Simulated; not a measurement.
Entries from a set of simulations; values are calculated unless marked as measured.

```cif
data_pds2
_symmetry_space_group_name_H-M 'P 1'
_symmetry_Int_Tables_number 1
_cell_length_a 3.5120
_cell_length_b 3.5120
_cell_length_c 34.7157
_cell_angle_alpha 90.000
_cell_angle_beta 90.000
_cell_angle_gamma 120.000
_cell_volume 370.81
loop_
_atom_site_label
_atom_site_type_symbol
_atom_site_fract_x
_atom_site_fract_y
_atom_site_fract_z
_atom_site_occupancy
S1 S 0.66667 0.33333 0.46377 1
Pd2 Pd 0.00000 0.00000 0.50000 1
S3 S 0.33333 0.66667 0.53623 1
_calc_subject 'The 1T-PdS2 monolayer under a gate'
_calc_method 'plane-wave DFT, PBE-D3(BJ), built-in PAW (and 2 further levels or steps)'
_calc_program 'unnamed code'
_calc_settings_of_one_run 'cutoff 420 eV, 48×48×1 k-mesh, Fermi-Dirac occupations, smearing width 0.02585 eV, 1 layers, stack 1T-PdS2 monolayer, gates one, above, added electrons 0, PAW set soft 2, distance from the layer to a gate 5 Å'
_calc_cost '12 runs, 12 min in all on 4 threads of Intel Xeon at 2.60GHz (Ice Lake), shared host (the runs of this entry)'
_calc_notes 'In doubt: warnings of the run leave room for a lower electronic state (in some of the runs), so energies may not be the lowest and differences between runs may mislead. The program’s warnings: xc potential rough in thin density. Spin-orbit coupling is left out, which matters for the bands of elements this heavy.'
_calc_gap_with_uncharged_gates '1.22 eV'
_calc_gate_voltage_at_10x1e13_holes_per_cm2 '-8.00 V'
_calc_fermi_level_shift_at_10x1e13_holes_per_cm2 '-0.69 eV'
_calc_gate_voltage_at_10x1e13_electrons_per_cm2 '+7.60 V'
_calc_fermi_level_shift_at_10x1e13_electrons_per_cm2 '+0.63 eV'
_calc_total_capacitance_near_8x1e13_holes_per_cm2 '2.15 µF/cm²'
_calc_mean_quantum_capacitance_near_2x1e13_holes_per_cm2 '74 µF/cm²'
```

[Logs are printed without paths, hosts, clocks, repeated set-up lines and the standing remarks that a program may print on its own settings, such as how far it seeks lower states.]

[Hosts, paths, dates, database ids (printed as entryN), source tags and the programs' standing remarks are cut or masked in the printed files.]

[Maps of the electrostatic potential energy from the program leave out the sawtooth potential of an applied field or a dipole correction, so their vacuum need not be flat; planar profiles and work functions include it.]
